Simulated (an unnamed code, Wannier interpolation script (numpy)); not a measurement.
## 2H ReSe2 monolayer: intrinsic Hall effects

Aim: the intrinsic anomalous Hall and Nernst conductivities of 2H ReSe2 monolayer, and how far they are converged.

Program: the unnamed code. Level of theory: PBE with U = 0.75 eV on Re, plane waves, spinors with spin–orbit coupling; Wannier interpolation. Results are calculated unless marked as measured.

### Step 1. The structure

The cell holds 3 atoms: 1 Re and 2 Se. Cell: a = 3.453 Å, b = 3.453 Å, c = 16.510 Å, α = 90.0°, β = 90.0°, γ = 120.0°. own sheet built from covalent radii, 13 A of vacuum; start for a relaxation. Vacuum lies along c.

 

### Step 2. Coarse relaxation

The built sheet is only a guess, so atoms and in-plane cell are relaxed first, cheaply: no spin–orbit coupling and a coarse mesh. The height of the cell is held.

Input file input.yaml:

```yaml
crystal:
  lattice:
    - [3.45254, 0.0, 0.0]
    - [-1.72627, 2.989987, 0.0]
    - [0.0, 0.0, 16.51]
  atoms:
    - { symbol: Re, position: [0.0, 0.0, 0.5], spin: 2.0 }
    - { symbol: Se, position: [0.33333333, 0.66666667, 0.60629756] }
    - { symbol: Se, position: [0.33333333, 0.66666667, 0.39370244] }
magnetization:
  spin_polarized: true
kpoints:
  mp_grid: { grid: [6, 6, 1] }
scf:
  occupations: { method: fermi_dirac, width: 0.05 }
  max_iter: 100
  lower_state_search: "off"
hamiltonian:
  xc: pbe
  hubbard: { sites: [{ species: Re, l: d, u_eff: 0.75 }] }
  pseudopotentials: { kind: paw, paw: { folder: soft_1 } }
relax:
  adjacent_minimum: "off"
  f_tol: 0.05
  max_steps: 40
  cell: { fix: [c, alpha, beta] }
```

Run with:

```
$ dft run input.yaml --threads 4 --pin off --max-ram 10240MiB --backend cpu --events-out ev --progress --plain --runs-dir out
```

Numbers of over 12 decimals in the logs are rounded to 6 here.

The program printed:

```text
Re: projections on atomic orbitals take those of the free atom [Kr 4d10 4f14] 5s2 5p6 5d5 6s2, of charge +0.00 (hamiltonian.pseudopotentials.projection_atoms); the dataset's partial waves leave at most 7.1e-5 of an orbital's norm unspanned inside its sphere
[...]
cell:  # Å, volume = 166.8753 Å³
    - [3.416310, 0.0, 0.0]
    - [-1.708155, 2.958611, 0.0]
    - [0.0, 0.0, 16.51]
  atoms:
    - { symbol: Re, position: [3.700743442989876e-17, 3.2895496857430816e-17, 0.5] }
    - { symbol: Se, position: [0.333333, 0.666667, 0.596077] }
    - { symbol: Se, position: [0.333333, 0.666667, 0.403923] }
[key lines of the parts left out:]
SCF converged after 7 iterations
Magnetization: 0.8848 μB (23.9424 up, 23.0576 down)
Free energy (F): -21806.892880 eV
Fermi energy:    2.467525 eV
P = ⅓ Tr σ = 0.0006 GPa (0.006 kbar)
```

Elapsed: 14 s, on 4 threads of Arm Neoverse V1, shared host; peak memory 0.49 GiB.

Step by step:

| step | energy less that of the first step (eV) | largest force component (eV/Å) | pressure (GPa) | volume (Å³) |
| --- | --- | --- | --- | --- |
| 1 | 0.0000 | 2.0185 | -4.99 | 170.43 |
| 2 | -0.4159 | 0.4798 | 1.10 | 165.96 |
| 3 | -0.4291 | 0.1633 | -0.29 | 166.41 |
| 4 | -0.4309 | 0.0056 | 0.04 | 166.41 |
| 5 | -0.4310 | 0.0008 | 0.00 | 166.88 |
| 6* | -0.4308 | 0.0010 | 0.00 | 166.88 |

Relaxation steps marked * repeat the geometry before them on a plane-wave basis chosen anew for their cell, so energy and pressure can jump there.

Forces are held to the 12 operations that the run works with; a distortion that breaks them can't arise in this run.

| cell as run | before | after | change |
| --- | --- | --- | --- |
| a (Å) | 3.453 | 3.416 | -1.0 % |
| b (Å) | 3.453 | 3.416 | -1.0 % |

The atoms that moved most (Å, along periodic axes as changes of fractional coordinates times the final cell, across vacuum about the mean position):

| atom | dx | dy | dz | length |
| --- | --- | --- | --- | --- |
| Se3 | 0.000 | 0.000 | 0.169 | 0.169 |
| Se2 | 0.000 | 0.000 | -0.169 | 0.169 |

The relaxed structure:

```
Re Se
1.0
     3.41631    0.00000    0.00000
    -1.70815    2.95861    0.00000
     0.00000    0.00000   16.51000
Re Se
1 2
Direct
  0.00000 0.00000 0.50000
  0.33333 0.66667 0.59608
  0.33333 0.66667 0.40392
```

### Step 3. Relaxation

A finer mesh and a tighter force limit carry the relaxation on; a new start also renews the basis for the changed cell.

input.yaml, the sections that differ from step 2:

```yaml
crystal:
  lattice:
    - [3.4163095999, 0.0, 0.0]
    - [-1.7081548, 2.9586109007, 0.0]
    - [0.0, 0.0, 16.51]
  atoms:
    - { symbol: Re, position: [0.0, 0.0, 0.5], spin: 2.0 }
    - { symbol: Se, position: [0.3333333333, 0.6666666667, 0.5960774782] }
    - { symbol: Se, position: [0.3333333333, 0.6666666667, 0.4039225218] }
kpoints:
  mp_grid: { grid: [8, 8, 1] }
relax:
  adjacent_minimum: "off"
  f_tol: 0.01
  max_steps: 60
  cell: { fix: [c, alpha, beta] }
# magnetization, scf, hamiltonian: as in step 2
```

The program printed:

```text
[...]
Crystal: 3 atoms, lattice volume = 166.875 Å³
Basis set: ecut = 420 eV, 3271 PW (Γ), exchange–correlation on 48×48×240 points (8 copies of the dense FFT grid, shifted against one another)
Bands: 30, of which v1, the nominal top of the filled ones, is band 24 counted from 1 (23 counted from 0)
Symmetry: 12 space group operations
[...]
--- Relaxed structure (3 steps of the walk, 3 accepted, 1 SCFs on fresh bases) ---
[...]
cell:  # Å, volume = 167.9466 Å³
    - [3.427257, 2.896000077692392e-11, 0.0]
    - [-1.713629, 2.968092, 0.0]
    - [0.0, 0.0, 16.51]
  atoms:
    - { symbol: Re, position: [0, -2.8783559898885975e-17, 0.500000] }
    - { symbol: Se, position: [0.333333, 0.666667, 0.595379] }
    - { symbol: Se, position: [0.333333, 0.666667, 0.404621] }
[key lines of the parts left out:]
SCF converged after 10 iterations
Magnetization: 0.7939 μB (23.8970 up, 23.1030 down)
Free energy (F): -21806.902958 eV
Fermi energy:    2.455432 eV
P = ⅓ Tr σ = 0.0091 GPa (0.091 kbar)
```

Run time: 15 s. Hardware: 4 threads; peak memory 0.51 GiB; 54 s of CPU time.

Step by step:

| step | energy less that of the first step (eV) | largest force component (eV/Å) | pressure (GPa) | volume (Å³) |
| --- | --- | --- | --- | --- |
| 1 | 0.0000 | 0.0852 | -0.06 | 166.88 |
| 2 | -0.0003 | 0.0927 | 0.14 | 168.43 |
| 3 | -0.0010 | 0.0044 | 0.01 | 167.95 |
| 4* | -0.0011 | 0.0044 | 0.01 | 167.95 |

Relaxation steps marked * repeat the geometry before them on a plane-wave basis chosen anew for their cell, so energy and pressure can jump there.

Forces are held to the 12 operations that the run works with; a distortion that breaks them can't arise in this run.

| cell as run | before | after | change |
| --- | --- | --- | --- |
| a (Å) | 3.416 | 3.427 | +0.3 % |
| b (Å) | 3.416 | 3.427 | +0.3 % |

The atoms that moved most (Å, along periodic axes as changes of fractional coordinates times the final cell, across vacuum about the mean position):

| atom | dx | dy | dz | length |
| --- | --- | --- | --- | --- |
| Se2 | 0.000 | 0.000 | -0.012 | 0.012 |
| Se3 | 0.000 | 0.000 | 0.012 | 0.012 |

Final coordinates:

```
Re Se
1.0
     3.42726    0.00000    0.00000
    -1.71363    2.96809    0.00000
     0.00000    0.00000   16.51000
Re Se
1 2
Direct
  0.00000 0.00000 0.50000
  0.33333 0.66667 0.59538
  0.33333 0.66667 0.40462
```

The relaxations use PAW potentials, the runs below norm-conserving ones.

### Step 4. SCF on spinors

Without spin–orbit coupling the anomalous Hall conductivity of a collinear magnet vanishes, so the run uses two-component states. It also sets the energy scale for the windows of the Wannier step. With the coupling on, the direction of the moments lowers the symmetry and decides which components may be finite. A path through the zone is solved too, as a test for the model.

Starting order: parallel moments, majority spin along (0.00, 0.00, 1.00).

Input file input.yaml:

```yaml
crystal:
  lattice:
    - [3.4272573724, 0.0, 0.0]
    - [-1.7136286862, 2.9680919498, 0.0]
    - [0.0, 0.0, 16.51]
  atoms:
    - { symbol: Re, position: [0.0, 0.0, 0.5], spin: 2.0, spin_axis: [0.0, 0.0, 1.0] }
    - { symbol: Se, position: [0.3333333333, 0.6666666667, 0.5953789263] }
    - { symbol: Se, position: [0.3333333333, 0.6666666667, 0.4046210737] }
kpoints:
  mp_grid: { grid: [7, 7, 1] }
  band_path:
    path:
      - [0.0, 0.0, 0.0]
      - [0.5, 0.0, 0.0]
      - [0.3333333333, 0.3333333333, 0.0]
      - [0.0, 0.0, 0.0]
    npoints: 15
scf:
  occupations: { method: fermi_dirac, width: 0.05 }
  n_extra_bands: 11
  max_iter: 120
  lower_state_search: "off"
hamiltonian:
  xc: pbe
  pseudopotentials: { kind: nc_fr }
  hubbard: { sites: [{ species: Re, l: d, u_eff: 0.75 }] }
magnetization:
  noncollinear: true
  spin_orbit: true
basis:
  ecutwfc: 940.0
output:
  write_bands: true
  eigenvalues: true
checkpoint:
  write: ck
```

The program printed:

```text
Warning: basis.ecutwfc = 940 eV is below the records' recommended 1170.089609 eV, and the density's cutoff is lower with it unless basis.ecutrho_ratio is high enough to keep the records' density cutoff: compare with a run at a higher cutoff
[...]
Crystal: 3 atoms, lattice volume = 167.947 Å³
Basis set: ecut = 940 eV, 11033 PW (Γ)
Bands: 58, of which v1, the nominal top of the filled ones, is band 47 counted from 1 (46 counted from 0)
Symmetry: 6 space group operations + 6 with time reversal
[...]
k-points: 12 of 49 (time reversal used)
Projection manifold: j_resolved (fully-relativistic pseudo-atomic orbitals)
[...]
Starting moments: Σ|m| = 2 μB on 1 of 3 sites
[...]
SCF iter  21: F=-8962.246366 eV  HF=-8962.246366 eV  |F-HF|=7.49e-10  |Δ(HF+E_count)|=  2.76e-10  Δρ=3.61e-7  dr2=8.32e-10  dr2_m=3.56e-11  ethr=3.69e-12  |M|=2.18e-1 ∫|m|=2.36e-1 μB  |m|>n=0.0e0 m-floor=0.0e0 τ_xc=5.0e-4 mc-row=0.0e0  ⟨swp⟩=2.3  Hψ=2053  notcnv=0
SCF 1 converged in 21 iterations: F = -8962.246366 eV  dr2 = 8.32e-10
NSCF: frozen V_eff on 46 k-points
SCF converged after 21 iterations
Magnetization: |M| = 0.2179 μB,  M = (-0.0000, -0.0000, +0.2179) μB
Absolute magnetization: 0.2355 μB (∫|m|)
  site 0: m = (-0.0000, +0.0000, +0.1757) μB, |m| = 0.1757 μB  (R = 1.04 Å)
  site 1: m = (-0.0000, -0.0000, -0.0017) μB, |m| = 0.0017 μB  (R = 1.04 Å)
  site 2: m = (+0.0000, +0.0000, -0.0017) μB, |m| = 0.0017 μB  (R = 1.04 Å)
Free energy (F): -8962.246366 eV
[...]
Internal energy: -8962.227363 eV  (E = F + TS)
E sigma→0 (E₀):  -8962.236865 eV
Entropy (-TS):   -0.019003 eV (-6.334 meV/atom)
Fermi energy:    2.721842 eV
[...]
--- Hubbard shell moments (per corrected site; Tr N, ν in electrons; μ in μ_B) ---
  shell 0: Tr N=5.9858  μ_S=(-0.0000, +0.0000, +0.2076)  μ_L=(-0.0000, +0.0000, -0.1174)  μ=(-0.0000, +0.0000, +0.0902)  ν=0.1447 along (-0.000, -0.000, +1.000)
--- Band table (eV; the first three rows and the last of 12) ---
  k-point 0: bands = [... 43 lower, -0.1776, 1.0558, 1.1810, 3.6463, 3.6851, 3.9338, 3.9395, 4.1656, ... 7 higher]
  k-point 1: bands = [... 43 lower, 0.2568, 0.7861, 0.9171, 3.2893, 3.3019, 3.5746, 3.6164, 3.7852, ... 7 higher]
  k-point 2: bands = [... 43 lower, -0.0167, 0.1278, 0.2664, 2.8622, 2.9978, 3.2237, 3.3580, 3.9058, ... 7 higher]
  k-point 11: bands = [... 43 lower, -0.5323, 0.3472, 1.0360, 1.9126, 2.3134, 3.4870, 3.9895, 4.2077, ... 7 higher]
Occupation matrices written to <dir>
```

Elapsed: 2.4 min, on 4 threads; peak memory 3.4 GiB; 9.4 min of CPU time.

In the SCF lines HF is the Harris–Foulkes energy and dr2 the Hartree energy of the density residual, in eV; the loop may stop once dr2 is under the threshold and the program's other checks hold. Hψ counts applications of the Hamiltonian.

This step gave:

- Fermi energy: 2.722 eV
- magnetization: 0.2179 μB

Spin moment about the atom, smooth weight 0.5 Å wide by atom:

| atom | x (μB) | y (μB) | z (μB) | size |
| --- | --- | --- | --- | --- |
| Re1 | 0.000 | 0.000 | 0.162 | 0.162 |
| Se2 | 0.000 | 0.000 | 0.004 | 0.004 |
| Se3 | 0.000 | 0.000 | 0.004 | 0.004 |

The largest moment ends at 0.16 μB, far under the largest typed one.

The cutoff lies under the one recommended for these potentials, to save time; total energies need not be converged at it.

### Step 5. Topological invariants

The run restarts from the converged density, follows the filled states over planes of the zone, and reads parities where the symmetry of the state allows it.

input.yaml: that of step 4 with these lines changed.

```diff
@@ -11,9 +11,2 @@
   mp_grid: { grid: [7, 7, 1] }
-  band_path:
-    path:
-      - [0.0, 0.0, 0.0]
-      - [0.5, 0.0, 0.0]
-      - [0.3333333333, 0.3333333333, 0.0]
-      - [0.0, 0.0, 0.0]
-    npoints: 15
 scf:
@@ -32,6 +25,5 @@
   ecutwfc: 940.0
+checkpoint:
+  read: ck
 output:
-  write_bands: true
-  eigenvalues: true
-checkpoint:
-  write: ck
+  topological_invariants: true
```

The program printed:

```text
[...]
Crystal: 3 atoms, lattice volume = 167.947 Å³
Basis set: ecut = 940 eV, 11033 PW (Γ)
Bands: 58, of which v1, the nominal top of the filled ones, is band 47 counted from 1 (46 counted from 0)
Symmetry: 6 space group operations + 6 with time reversal
[...]
k-points: 12 of 49 (time reversal used)
[...]
smallest direct gap kept (no minimum is searched for): 2.30e-5 eV, known to 1.1e-3 eV, at k = (0.4152, 0.8304, 0.0000) in reciprocal vectors
  plane       C
  k3 = 0      –   in a cell that reaches it, or an image of one, bands 47 and 48 are not found separated: smallest gap kept 2.30e-5 eV, known to 1.1e-3 eV, at k = (0.4152, 0.8304, 0.0000) in reciprocal vectors
[key lines of the parts left out:]
Converged-ψ floor refinement (derivative, response, wavefunction or occupation consumer): ⟨swp⟩=9.8  Hψ=2457  notcnv=0
SCF converged after 3 iterations
Magnetization: |M| = 0.2179 μB,  M = (-0.0000, +0.0000, +0.2179) μB
Free energy (F): -8962.246366 eV
Fermi energy:    2.721852 eV
```

Wall time 3.2 min (4 threads); peak memory 3.4 GiB.

Planes of the zone:

| normal | place | result |
| --- | --- | --- |
| b3 | centre | bands touch or are unresolved |

The lowest 47 bands and the next ones touch, or come too close for this mesh to tell, so no index of the whole zone is read.

### Step 6. The Wannier set

Hall sums need up to millions of k-points, far too many to solve directly. Wannier functions carry the Hamiltonian from a coarse mesh to any point. States in the frozen window are kept exactly on the mesh, and the wide outer window gives the s and p orbitals states to project on.

Trial orbitals: Re 6s, Re 5d, Se 4s and Se 4p (28 spinor functions). The windows are counted from the Fermi energy of the run before: outer to 10.0 eV above it, frozen to 2.4 eV.

input.yaml: that of step 5 with these lines changed.

```diff
@@ -27,3 +27,22 @@
   read: ck
+  post_process_only: true
 output:
-  topological_invariants: true
+  wannier:
+    kmesh: [5, 5, 1]
+    projections:
+      - { species: Re, l: s, shell: 6 }
+      - { species: Re, l: d, shell: 5 }
+      - { species: Se, l: s, shell: 4 }
+      - { species: Se, l: p, shell: 4 }
+    seedname: w
+    disentanglement:
+      window: [-13.37, 12.74]
+      frozen_window: [-13.37, 5.09]
+      conv_tol: 1.0e-07
+      mix: 1.0
+    minimise: true
+    stability_check: false
+    conv_tol: 1.0e-05
+    max_iter: 1500
+    write_tb: true
+    ahc: { kmesh: [15, 15, 1], sigma_tolerance_s_per_cm: 10.0 }
```

The program printed:

```text
[...]
davidson cushion auto → off  (block headroom 11 ≥ Hubbard manifold empty extent 5; pin scf.eigensolver.cushion to override)
Crystal: 3 atoms, lattice volume = 167.947 Å³
Basis set: ecut = 940 eV, 11033 PW (Γ)
Bands: 58, of which v1, the nominal top of the filled ones, is band 47 counted from 1 (46 counted from 0)
Symmetry: 6 space group operations + 6 with time reversal
[...]
k-points: 12 of 49 (time reversal used)
Projection manifold: j_resolved (fully-relativistic pseudo-atomic orbitals)
[...]
SCF 1: post-processed at a frozen density
[...]
WARN: eigensolver did not converge (k=0): 2 band(s) unlocked after 20 sweeps at ethr=3.92e-12 eV (storage-precision floor; scheduled 1.00e-12 eV) (lowest unlocked band 56, counted from 0; max residual 1.33e-3 eV among the unlocked bands, 1.33e-3 eV over every band; other slots of this pass that fall short are told together in one closing line; warning suppressed until the next SCF loop or pass starts)
WARN: eigensolver did not converge in 9 slots of this pass, the one above among them; of largest residual over every band (k=7): 4 band(s) unlocked (lowest unlocked band 54, counted from 0; max residual 2.72e-3 eV among the unlocked bands, 2.72e-3 eV over every band); of lowest unlocked band (k=1): band 54
the Wannier pass solved 9 of the 25 points of its mesh, and has the states at the others by symmetry: states obtained by the crystal's operations at points that were solved too leave a residual of 6.14e-13 eV (read by the count's bands and the next), within 1.11e-5 eV
[...]
post-processed at a frozen density (a non-self-consistent diagonalisation pass)
Frozen density: held to its close (this run's Kohn–Sham map moves it by 0.987 times the closing residual that it is held to, a close tighter than 2.5e-8 e/Å³ being held as that figure; up to 4 times is held)
Magnetization: |M| = 0.2179 μB,  M = (-0.0000, -0.0000, +0.2179) μB
Absolute magnetization: 0.2355 μB (∫|m|)
  site 0: m = (-0.0000, -0.0000, +0.1757) μB, |m| = 0.1757 μB  (R = 1.04 Å)
  site 1: m = (-0.0000, -0.0000, -0.0017) μB, |m| = 0.0017 μB  (R = 1.04 Å)
  site 2: m = (+0.0000, +0.0000, -0.0017) μB, |m| = 0.0017 μB  (R = 1.04 Å)
Free energy (F): -8962.246366 eV
[...]
Internal energy: -8962.227363 eV  (E = F + TS)
E sigma→0 (E₀):  -8962.236865 eV
Entropy (-TS):   -0.019003 eV (-6.334 meV/atom)
Fermi energy:    2.721842 eV
[...]
--- Hubbard shell moments (per corrected site; Tr N, ν in electrons; μ in μ_B) ---
[...]
--- Band table (eV; the first three rows and the last of 12) ---
  k-point 0: bands = [... 43 lower, -0.1776, 1.0558, 1.1810, 3.6463, 3.6851, 3.9338, 3.9395, 4.1656, ... 7 higher]
  k-point 1: bands = [... 43 lower, 0.2568, 0.7861, 0.9171, 3.2893, 3.3019, 3.5746, 3.6164, 3.7852, ... 7 higher]
  k-point 2: bands = [... 43 lower, -0.0167, 0.1278, 0.2664, 2.8622, 2.9978, 3.2237, 3.3580, 3.9058, ... 7 higher]
  k-point 11: bands = [... 43 lower, -0.5323, 0.3472, 1.0360, 1.9126, 2.3134, 3.4870, 3.9895, 4.2077, ... 7 higher]
Wannier search: line search 1 of at most 1500: gauge-dependent spread (as the search counts it) 12.0437497 Å², largest recent change 1.9e0 Å² against conv_tol 1.0e-5 Å², 0 stops escaped
[...]
WARN: <dir> 364 periodic images of 348 elements of H(R) lie 4.88e-4 to 1.95e-3 Å beyond their element's nearest image, near the 9.77e-4 Å window within which an element is shared among its images; whether they share it moves the interpolated H(k) by 6.2e-2 eV (Frobenius norm, root mean square over the Brillouin zone); at the model's own mesh points H(k) does not change
```

Run time: 1.8 min. Hardware: 4 threads; peak memory 2.2 GiB.

Numbers from this step:

```yaml
gauge_invariant_spread: 39.09 Å²
total_spread: 46.49 Å²
line_searches_of_the_spread: 789
subspace_iterations: 44
```

w.ahc.toml

```text
mesh = [15, 15, 1]
sigma_tolerance_s_per_cm = 10.0
# the errors of sigma are of its sum over the zone: they say nothing of the Wannier model that is summed
dis_n_iter = 44
dis_converged = true
minimise_n_iter = 789
minimise_converged = true
minimise_end = "settled"
b_vectors_match_mmn = true
fermi_source = "both-meshes"

[[fermi]]
fermi_ev = 2.7131
sigma_source = "wannier-interpolation"
sigma_s_per_cm = [0.0037, -0.0118, 220.2793]

[fermi.scan]
fermi_ev = 2.7131
bz_sum = "stratified"
sigma_s_per_cm = [0.0037, -0.0118, 220.2793]
sigma_error_s_per_cm = [0.0290, 0.0337, 6.6132]
stratified_sigma_s_per_cm = [0.0037, -0.0118, 220.2793]
stratified_standard_error_s_per_cm = [0.0290, 0.0337, 6.6132]
near_crossing_error_s_per_cm = 9.7200
filled_states_min_max = [18, 20]
cells_refined = 25

[fermi.scan.terms_ang2]
omega_bar = [0.0004, 0.0000, 0.0679]
d_a = [-0.0004, 0.0000, -0.1219]
d_d = [0.0000, 0.0000, -1.4658]
```

The run warns that some states missed the solver's threshold; the test on the path below shows whether that reached the model.

(Part 1 of 2 ends here.)

[Logs and program files are shortened in this print: banners, set-up blocks, solver, clock and traceback lines can be left out without a mark of their own.]

[Logs are printed without paths, hosts, clocks, repeated set-up lines and the standing remarks that a program may print on its own settings, such as how far it seeks lower states.]

[Hosts, paths, dates, database ids (printed as entryN), source tags and the programs' standing remarks are cut or masked in the printed files.]

[Where a cell is said to come from a database of computed structures, the database is the Materials Project.]

[Lattice constants of own cells that a recipe calls measured were typed without a cited source.]
